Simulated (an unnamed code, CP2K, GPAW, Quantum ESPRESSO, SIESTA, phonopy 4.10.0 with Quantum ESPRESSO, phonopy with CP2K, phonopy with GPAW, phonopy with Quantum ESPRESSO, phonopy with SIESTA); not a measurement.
# PtC (Fm-3m): frozen phonons in the unit cell

Is this structure of PtC (Fm-3m) stable at the zone centre, and do the programs agree?

Main program and level: Quantum ESPRESSO 7.5; DFT LDA, plane waves, GBRV ultrasoft pseudopotentials (first level).

The structure was built from a prototype and need not be the compound's stable phase.

### Step 1. Set-up

The structure is cubic, space group Fm-3m (No. 225). The conventional cell has a = 4.250 Å, b = 4.250 Å, c = 4.250 Å, α = 90.00°, β = 90.00°, γ = 90.00°. Pt has 6 C at 2.12 Å nearest. Nearest to C lie 6 Pt at 2.12 Å. Farther neighbours are not listed.

### Step 2. A first look

A cheap run with smearing and empty bands tells whether the crystal has a gap, which sets the smearing width and the k meshes later on.

This step: DFT LDA, scalar-relativistic, plane waves, PAW; PAW set soft_1 (unnamed code).

The input, input.yaml:

```yaml
crystal:
  lattice:
    - [0.0, 2.125, 2.125]
    - [2.125, 0.0, 2.125]
    - [2.125, 2.125, 0.0]
  atoms:
    - { symbol: Pt, position: [0.0, 0.0, 0.0] }
    - { symbol: C, position: [0.5, 0.5, 0.5] }
kpoints:
  mp_grid: { grid: [8, 8, 8] }
hamiltonian:
  xc: lda
  pseudopotentials: { kind: paw, paw: { folder: soft_1 }, xc_functional: pbe }
scf:
  occupations: { method: gaussian, width: 0.1 }
output:
  forces: true
  stress: true
  eigenvalues: true
```

Started as:

```sh
$ dft run input.yaml --threads 4 --pin off --max-ram 9216MiB --backend cpu --events-out ev --progress --plain --runs-dir out
```

Numbers of over 12 decimals in the logs are rounded to 6 here.

What it wrote:

```text
Engine: dft, aarch64-unknown-linux-gnu
Pseudopotentials: kind: paw
Pseudopotential: Pt, paw, valence charge 18, recommended cutoff 420 eV (normal), soft_1/Pt.paw
Pseudopotential: C, paw, valence charge 4, recommended cutoff 420 eV (normal), soft_1/C.paw
Functional definition: SPW92
  exchange = slater_x
  correlation = pw_c
Crystal: 2 atoms, lattice volume = 19.191 Å³
Basis set: ecut = 420 eV, 339 PW (Γ)
Bands: 15, of which v1, the nominal top of the filled ones, is band 11 counted from 1 (10 counted from 0)
Symmetry: 48 space group operations
Space group: Fm-3m (ITA 225), of the structure as read, at distance tolerance 2.7e-5 Å
k-points: 29 of 512
Non-local potential: Pt, projectors of the file, l = 0: 3, l = 1: 2, l = 2: 2, l = 3: 1
Non-local potential: C, projectors of the file, l = 0: 2, l = 1: 2, l = 2: 1
PAW form: soft (Blöchl's): semilocal exchange-correlation on the pseudo side does not see the compensation charge
[...]
E_ewald      = -2906.652535
  E_core_change = 0.526741  (= ΣΔE_core)
  E_smearing   = -0.005319  (= −TS)
  E_closure    = -0.000000  (closes the sum)
  Σ components = -12486.197382   (vs F -12486.197382, Δ=0.00e0)
--- Forces (eV/Å), atoms counted from 1 ---
  atom   1  Pt    -0.00000000     0.00000000     0.00000000
  atom   2  C      0.00000000    -0.00000000     0.00000000
  max |Σ_I F_I| component: 2.37e-30 eV/Å
--- Stress (GPa, compression-positive) ---
       37.545021      -0.000000       0.000000
       -0.000000      37.545021       0.000000
        0.000000       0.000000      37.545021
  P = ⅓ Tr σ = 37.5450 GPa (375.450 kbar)
--- Band table (eV; the first three rows and the last of 29) ---
  k-point 0: bands = [... 7 lower, 18.1215, 19.0207, 19.0207, 22.6954, 22.6954, 22.6954, 30.9203, 35.0363]
  k-point 1: bands = [... 7 lower, 17.8424, 18.6463, 18.6463, 22.4390, 24.0297, 24.0297, 31.6392, 35.5516]
  k-point 2: bands = [... 7 lower, 16.5740, 19.3425, 19.3425, 22.1735, 26.4334, 26.4334, 32.3900, 35.6191]
  k-point 28: bands = [... 7 lower, 16.0985, 21.4893, 21.9365, 21.9365, 23.5485, 24.6875, 33.7495, 36.0055]
[key lines of the parts left out:]
SCF converged after 7 iterations
Free energy (F): -12486.197382 eV
Fermi energy:    23.214776 eV
```

Wall time 0.35 s (4 threads of Arm Neoverse V2, shared host); peak memory 0.25 GiB; 0.81 s of CPU time.

Worked out from the results:

* pressure: 37.55 GPa
* volume per atom: 9.596 Å³
* gap on the k-mesh: 0 eV

No gap opens on this mesh, so smearing is kept; the start stands at 38 GPa.

### Step 3. The level's own cell, Quantum ESPRESSO LDA

A level has its own equilibrium cell, which is sought here; levels that aren't relaxed below take the first one's cell. Plane waves with GBRV ultrasoft potentials: the basis doesn't move with the atoms and converges with the cutoff.

This step: DFT LDA, plane waves, GBRV ultrasoft pseudopotentials (Quantum ESPRESSO 7.5).

The input, relax.py:

```python
import os
import numpy as np
from ase.io import read, write
from ase.calculators.espresso import Espresso, EspressoProfile
from ase.constraints import FixSymmetry
from ase.optimize import BFGS
from ase.filters import FrechetCellFilter

def calculator(label):
    return Espresso(profile=EspressoProfile(command='mpirun -n 4 pw.x -nk 4', pseudo_dir=os.path.abspath('pseudo')), directory=label,
                    pseudopotentials={'Pt': 'Pt.upf', 'C': 'C.upf'}, kpts=(18, 18, 18),
                    input_data=dict(ecutwfc=61.0, ecutrho=366.0, occupations='smearing', smearing='fd', degauss=0.00735, conv_thr=1e-10,
                                    mixing_beta=0.7, electron_maxstep=200, tprnfor=True, tstress=True, disk_io='none'))

atoms = read('POSCAR')
atoms.set_constraint(FixSymmetry(atoms, symprec=1e-3))
atoms.calc = calculator('relax')
opt = BFGS(FrechetCellFilter(atoms), trajectory='relax.traj')
if not opt.run(fmax=0.002, steps=80):
    raise RuntimeError('relaxation not converged')
print('cell', atoms.cell.cellpar().round(4), 'volume per atom', round(atoms.get_volume() / len(atoms), 4))
```

The input, POSCAR:

```
Pt C 
 1.0000000000000000
     0.0000000000000000    2.1250000000000000    2.1250000000000000
     2.1250000000000000    0.0000000000000000    2.1250000000000000
     2.1250000000000000    2.1250000000000000    0.0000000000000000
 Pt  C  
   1   1
Direct
  0.0000000000000000  0.0000000000000000 -0.0000000000000000
  0.5000000000000000  0.5000000000000000  0.5000000000000000
```

Started as:

```sh
$ python relax.py
```

What it wrote:

```text
[clock times left out]
Step          Energy          fmax
BFGS:    0    -3021.975270        2.227834
BFGS:    1    -3022.132701        1.042487
BFGS:    2    -3022.182937        0.118521
BFGS:    3    -3022.183882        0.007645
BFGS:    4    -3022.183898        0.000068
cell [ 3.1024  3.1024  3.1024 60.     60.     60.    ] volume per atom 10.5571
```

Step by step:

```csv
step,energy less that of the first step (eV),volume (Å³)
1,0.0000,19.19
2,-0.1574,20.13
3,-0.2077,20.99
4,-0.2086,21.11
5,-0.2086,21.11
```

```csv
"conventional cell, symmetrised",before,after,change
a (Å),4.250,4.387,+3.2 %
b (Å),4.250,4.387,+3.2 %
c (Å),4.250,4.387,+3.2 %
volume (Å³/atom),9.60,10.56,+10.0 %
```

The relaxed structure:

```
Pt C
1.0
     0.00000    2.19372    2.19372
     2.19372    0.00000    2.19372
     2.19372    2.19372    0.00000
Pt C
1 1
Cartesian
  0.0000 0.0000 0.0000
  2.1937 2.1937 2.1937
```

Worked out from the results:

```yaml
volume_per_atom: 10.56 Å³
```

The cutoff is raised for this step, since the stress converges more slowly than the forces and a low one would shrink the cell.

### Step 4. Displaced cells, Quantum ESPRESSO LDA (own cell)

At the zone centre all cells move alike, so single atoms of the unit cell are moved, by 0.01 Å along the few directions that symmetry leaves unlike.

The input, forces.py:

```python
import os
import numpy as np
from ase.io import read, write
from ase.calculators.espresso import Espresso, EspressoProfile
from glob import glob

def calculator(label):
    return Espresso(profile=EspressoProfile(command='mpirun -n 4 pw.x -nk 4', pseudo_dir=os.path.abspath('pseudo')), directory=label,
                    pseudopotentials={'Pt': 'Pt.upf', 'C': 'C.upf'}, kpts=(18, 18, 18),
                    input_data=dict(ecutwfc=45.0, ecutrho=270.0, occupations='smearing', smearing='fd', degauss=0.00735, conv_thr=1e-10,
                                    mixing_beta=0.7, electron_maxstep=200, tprnfor=True, tstress=False, disk_io='none'))

forces = []
for name in sorted(glob('POSCAR-*')):
    atoms = read(name, format='vasp')
    atoms.calc = calculator(name.replace('POSCAR', 'disp'))
    forces.append(atoms.get_forces())
    print(name, 'energy', round(atoms.get_potential_energy(), 6), 'eV  largest force', round(float(abs(forces[-1]).max()), 5), 'eV/A', flush=True)
np.save('forces.npy', np.array(forces))
```

The input, POSCAR:

```
Pt C 
 1.0000000000000000
     0.0000000000000000    2.1937208999999998    2.1937208999999998
     2.1937208999999993    0.0000000000000000    2.1937208999999993
     2.1937208999999993    2.1937208999999998    0.0000000000000000
 Pt  C  
   1   1
Direct
  0.0000000000000000  0.0000000000000000 -0.0000000000000000
  0.5000000000000000  0.5000000000000000  0.5000000000000000
```

The input, displace.py:

```python
import phonopy
from phonopy.interface.calculator import read_crystal_structure, write_supercells_with_displacements

cell, info = read_crystal_structure('POSCAR', interface_mode='vasp')
ph = phonopy.Phonopy(cell, supercell_matrix=[1, 1, 1], primitive_matrix='P')
ph.generate_displacements(distance=0.01)
write_supercells_with_displacements('vasp', ph.supercell, ph.supercells_with_displacements)
ph.save('phonopy_disp.yaml')
print(len(ph.supercells_with_displacements), 'displaced supercells of', len(ph.supercell), 'atoms')
```

Started as:

```sh
$ python displace.py
$ python forces.py
```

What it wrote:

```text
POSCAR-001 energy -3022.17168 eV  largest force 0.08694 eV/A
POSCAR-002 energy -3022.171699 eV  largest force 0.08694 eV/A
```

The largest force component is 0.087 eV/Å. The forces are taken at 45 Ry, well under the cutoff of the relaxation, so they carry a larger basis error.

### Step 5. From forces to phonons, Quantum ESPRESSO LDA (own cell)

Forces over shifts give the constants, symmetry fills in the rest, and the drift of the forces is removed so that the acoustic modes vanish at Γ.

The input, phonons.py:

```python
import numpy as np
import phonopy

ph = phonopy.load('phonopy_disp.yaml', produce_fc=False, is_nac=False)
f = np.load('forces.npy')
ph.forces = f - f.mean(axis=1, keepdims=True)
ph.produce_force_constants()
ph.symmetrize_force_constants()
ph.run_qpoints([[0, 0, 0]])
print('THz', np.round(ph.qpoints.frequencies[0], 3))
ph.set_irreps([0, 0, 0], degeneracy_tolerance=0.05)
ph.show_irreps()
```

Started as:

```sh
$ python phonons.py
```

What it wrote:

```text
THz [-16.297 -16.297 -16.297  -0.     -0.     -0.   ]

-------------------------------
  Irreducible representations
-------------------------------
q-point: [0. 0. 0.]
Point group: m-3m
Point group at q-point: m-3m

Original rotation matrices:

     1         2         3         4         5         6
 --------  --------  --------  --------  --------  --------
  1  0  0  -1  0  0   1  1  1  -1 -1 -1   0  1  0   0 -1  0
  0  1  0   0 -1  0   0  0 -1   0  0  1   1  0  0  -1  0  0
  0  0  1   0  0 -1  -1  0  0   1  0  0  -1 -1 -1   1  1  1

     7         8         9        10        11        12
 --------  --------  --------  --------  --------  --------
  0  0 -1   0  0  1  -1 -1 -1   1  1  1   0 -1  0   0  1  0
  1  1  1  -1 -1 -1   0  0  1   0  0 -1  -1  0  0   1  0  0
  0 -1  0   0  1  0   0  1  0   0 -1  0   0  0 -1   0  0  1

    13        14        15        16        17        18
 --------  --------  --------  --------  --------  --------
  0  0  1   0  0 -1  -1  0  0   1  0  0   0  0  1   0  0 -1
 -1 -1 -1   1  1  1   0 -1  0   0  1  0   1  0  0  -1  0  0
  1  0  0  -1  0  0   1  1  1  -1 -1 -1   0  1  0   0 -1  0

    19        20        21        22        23        24
 --------  --------  --------  --------  --------  --------
 -1  0  0   1  0  0  -1 -1 -1   1  1  1   0 -1  0   0  1  0
  1  1  1  -1 -1 -1   0  1  0   0 -1  0   0  0 -1   0  0  1
  0  0 -1   0  0  1   1  0  0  -1  0  0   1  1  1  -1 -1 -1

    25        26        27        28        29        30
 --------  --------  --------  --------  --------  --------
  0  1  0   0 -1  0   0  0 -1   0  0  1   1  0  0  -1  0  0
 -1 -1 -1   1  1  1   0 -1  0   0  1  0   0  0  1   0  0 -1
  0  0  1   0  0 -1  -1  0  0   1  0  0  -1 -1 -1   1  1  1

    31        32        33        34        35        36
 --------  --------  --------  --------  --------  --------
  1  1  1  -1 -1 -1   0  1  0   0 -1  0   0  0 -1   0  0  1
[...]
37        38        39        40        41        42
 --------  --------  --------  --------  --------  --------
[...]
43        44        45        46        47        48
 --------  --------  --------  --------  --------  --------
[...]
Transformation matrix:

 0.000  0.500  0.500
 0.500  0.000  0.500
 0.500  0.500  0.000

Rotation matrices after transformation matrix:

     E         i        C4        S4       C4^2       sgh
 --------  --------  --------  --------  --------  --------
[...]
C4        S4       C4^2       sgh       C2        sgd
 --------  --------  --------  --------  --------  --------
[...]
C4^2       sgh       C2        sgd       C3        S6
 --------  --------  --------  --------  --------  --------
[...]
C2        sgd       C3        S6        C4        S4
 --------  --------  --------  --------  --------  --------
[...]
C3        S6        C2        sgd       C3        S6
 --------  --------  --------  --------  --------  --------
[...]
C4        S4        C3        S6        C4        S4
 --------  --------  --------  --------  --------  --------
[...]
0  1  0   0 -1  0   0  0  1   0  0 -1   0  0  1   0  0 -1
  1  0  0  -1  0  0   1  0  0  -1  0  0   0 -1  0   0  1  0

    C3        S6        C2        sgd       C3        S6
 --------  --------  --------  --------  --------  --------
  0 -1  0   0  1  0  -1  0  0   1  0  0   0 -1  0   0  1  0
  0  0  1   0  0 -1   0  0  1   0  0 -1   0  0 -1   0  0  1
 -1  0  0   1  0  0   0  1  0   0 -1  0   1  0  0  -1  0  0

    C2        sgd       C3        S6        C4        S4
 --------  --------  --------  --------  --------  --------
 -1  0  0   1  0  0   0  1  0   0 -1  0   1  0  0  -1  0  0
  0  0 -1   0  0  1   0  0 -1   0  0  1   0  0 -1   0  0  1
  0 -1  0   0  1  0  -1  0  0   1  0  0   0  1  0   0 -1  0

Character table:

  1 ( -16.297): T1u
    ( 3,   0.0) ( 3, 180.0) ( 1,   0.0) ( 1, 180.0) ( 1, 180.0) ( 1,   0.0)
    ( 1,   0.0) ( 1, 180.0) ( 1, 180.0) ( 1,   0.0) ( 1, 180.0) ( 1,   0.0)
    ( 1, 180.0) ( 1,   0.0) ( 1, 180.0) ( 1,   0.0) ( 0,   0.0) ( 0,   0.0)
    ( 1, 180.0) ( 1,   0.0) ( 0,   0.0) ( 0,   0.0) ( 1,   0.0) ( 1, 180.0)
    ( 0,   0.0) ( 0,   0.0) ( 1, 180.0) ( 1,   0.0) ( 0,   0.0) ( 0,   0.0)
    ( 1,   0.0) ( 1, 180.0) ( 0,   0.0) ( 0,   0.0) ( 1,   0.0) ( 1, 180.0)
    ( 0,   0.0) ( 0,   0.0) ( 1, 180.0) ( 1,   0.0) ( 0,   0.0) ( 0,   0.0)
    ( 1, 180.0) ( 1,   0.0) ( 0,   0.0) ( 0,   0.0) ( 1,   0.0) ( 1, 180.0)

  4 (  -0.000): T1u
    ( 3,   0.0) ( 3, 180.0) ( 1,   0.0) ( 1, 180.0) ( 1, 180.0) ( 1,   0.0)
    ( 1,   0.0) ( 1, 180.0) ( 1, 180.0) ( 1,   0.0) ( 1, 180.0) ( 1,   0.0)
    ( 1, 180.0) ( 1,   0.0) ( 1, 180.0) ( 1,   0.0) ( 0,   0.0) ( 0,   0.0)
    ( 1, 180.0) ( 1,   0.0) ( 0,   0.0) ( 0,   0.0) ( 1,   0.0) ( 1, 180.0)
    ( 0,   0.0) ( 0,   0.0) ( 1, 180.0) ( 1,   0.0) ( 0,   0.0) ( 0,   0.0)
    ( 1,   0.0) ( 1, 180.0) ( 0,   0.0) ( 0,   0.0) ( 1,   0.0) ( 1, 180.0)
    ( 0,   0.0) ( 0,   0.0) ( 1, 180.0) ( 1,   0.0) ( 0,   0.0) ( 0,   0.0)
    ( 1, 180.0) ( 1,   0.0) ( 0,   0.0) ( 0,   0.0) ( 1,   0.0) ( 1, 180.0)
```

Numbers from this step:

* highest optical zone-centre mode (no LO-TO term): -543.6 cm⁻¹
* lowest optical zone-centre mode: -543.6 cm⁻¹

No LO-TO term; unit eigenvectors of the mass-weighted matrix. The modes at Γ (shares of kinetic energy by element, %) (negative means imaginary):

```csv
mode,frequency (cm⁻¹),symmetry,Pt %,C %
1,-543.6,T1u,6,94
2,-543.6,T1u,6,94
3,-543.6,T1u,6,94
4,0.0,T1u,94,6
5,0.0,T1u,94,6
6,0.0,T1u,94,6
```

Displacements in mode 3 (-543.6 cm⁻¹), the largest set to 1:
```
Pt1  0.00 -0.01 -0.06
C2   0.00  0.15  1.00
```

The lowest optical mode at Γ is imaginary, 544i cm⁻¹.

### Step 6. Relaxing the cell, GPAW LDA

A level has its own equilibrium cell, which is sought here; levels that aren't relaxed below take the first one's cell. Plane waves don't move with the atoms and converge with the cutoff; the PAW setups add fixed atomic parts.

This step: DFT LDA, scalar-relativistic, plane waves, GPAW PAW setups (GPAW 26.7.0).

The input, relax.py:

```python
import os
import numpy as np
from ase.io import read, write
from gpaw import GPAW, PW, FermiDirac
from ase.constraints import FixSymmetry
from ase.optimize import BFGS
from ase.filters import FrechetCellFilter

def calculator(label):
    return GPAW(mode=PW(850), xc='LDA', kpts={'size': (16, 16, 16), 'gamma': True}, occupations=FermiDirac(0.1),
                convergence={'forces': 1e-4, 'density': 1e-7}, maxiter=200, txt=label + '.txt')

atoms = read('POSCAR')
atoms.set_constraint(FixSymmetry(atoms, symprec=1e-3))
atoms.calc = calculator('relax')
opt = BFGS(FrechetCellFilter(atoms), trajectory='relax.traj')
if not opt.run(fmax=0.002, steps=80):
    raise RuntimeError('relaxation not converged')
print('cell', atoms.cell.cellpar().round(4), 'volume per atom', round(atoms.get_volume() / len(atoms), 4))
```

POSCAR is that of step 4.

Started as:

```sh
$ mpirun -n 4 gpaw python relax.py
```

What it wrote:

```text
[clock times left out]
Step          Energy          fmax
BFGS:    0      -15.227267        0.076052
BFGS:    1      -15.227418        0.043538
BFGS:    2      -15.227439        0.000233
cell [ 3.0985  3.0985  3.0985 60.     60.     60.    ] volume per atom 10.5169
cell [ 3.0985  3.0985  3.0985 60.     60.     60.    ] volume per atom 10.5169
cell [ 3.0985  3.0985  3.0985 60.     60.     60.    ] volume per atom 10.5169
cell [ 3.0985  3.0985  3.0985 60.     60.     60.    ] volume per atom 10.5169
```

Step by step:

```csv
step,energy less that of the first step (eV),volume (Å³)
1,0.0000,21.11
2,-0.0002,21.08
3,-0.0002,21.03
```

```csv
"conventional cell, symmetrised",before,after,change
a (Å),4.387,4.382,-0.1 %
b (Å),4.387,4.382,-0.1 %
c (Å),4.387,4.382,-0.1 %
volume (Å³/atom),10.56,10.52,-0.4 %
```

The relaxed structure:

```cif
data_structure
_symmetry_space_group_name_H-M 'P 1'
_symmetry_Int_Tables_number 1
_cell_length_a 3.0985
_cell_length_b 3.0985
_cell_length_c 3.0985
_cell_angle_alpha 60.000
_cell_angle_beta 60.000
_cell_angle_gamma 60.000
_cell_volume 21.03
loop_
_atom_site_label
_atom_site_type_symbol
_atom_site_fract_x
_atom_site_fract_y
_atom_site_fract_z
_atom_site_occupancy
Pt1 Pt 0.00000 0.00000 0.00000 1
C2 C 0.50000 0.50000 0.50000 1
```

Numbers from this step:

```
volume per atom : 10.52 Å³
```

Its volume is 0.4 % below that of the first level. The cutoff is raised for this step, since the stress converges more slowly than the forces and a low one would shrink the cell.

### Step 7. Forces on displaced atoms, GPAW LDA (own cell)

The input, forces.py:

```python
import os
import numpy as np
from ase.io import read, write
from gpaw import GPAW, PW, FermiDirac
from glob import glob
from ase.parallel import parprint, world

def calculator(label):
    return GPAW(mode=PW(650), xc='LDA', kpts={'size': (16, 16, 16), 'gamma': True}, occupations=FermiDirac(0.1),
                convergence={'forces': 1e-4, 'density': 1e-7}, maxiter=200, txt=label + '.txt')

forces = []
for name in sorted(glob('POSCAR-*')):
    atoms = read(name, format='vasp')
    atoms.calc = calculator(name.replace('POSCAR', 'disp'))
    forces.append(atoms.get_forces())
    parprint(name, 'energy', round(atoms.get_potential_energy(), 6), 'eV  largest force', round(float(abs(forces[-1]).max()), 5), 'eV/A', flush=True)
if world.rank == 0:
    np.save('forces.npy', np.array(forces))
```

The input, POSCAR:

```
Pt C 
 1.0000000000000000
     0.0000000000000000    2.1909352999999983    2.1909352999999991
     2.1909353000000009    0.0000000000000000    2.1909353000000005
     2.1909353000000009    2.1909352999999996    0.0000000000000000
 Pt  C  
   1   1
Direct
  0.0000000000000000  0.0000000000000000  0.0000000000000000
  0.4999999999999999  0.5000000000000000  0.5000000000000000
```

displace.py is that of step 4.

Started as:

```sh
$ python displace.py
$ mpirun -n 4 gpaw python forces.py
```

What it wrote:

```text
POSCAR-001 energy -15.201334 eV  largest force 0.08906 eV/A
POSCAR-002 energy -15.201334 eV  largest force 0.08906 eV/A
```

Numbers from this step:

| Quantity | Value |
| --- | --- |
| net force left over, by displaced cell | 0, 0 eV/Å |

The largest force component is 0.089 eV/Å. The forces are taken at 650 eV, well under the cutoff of the relaxation, so they carry a larger basis error.

(Continued in part 2 of 3.)

[Host names and launcher messages were left out of these logs when they were recorded.]

[Logs are printed without paths, hosts, clocks, repeated set-up lines and the standing remarks that a program may print on its own settings, such as how far it seeks lower states.]

[Hosts, paths, dates, database ids (printed as entryN), source tags and the programs' standing remarks are cut or masked in the printed files.]
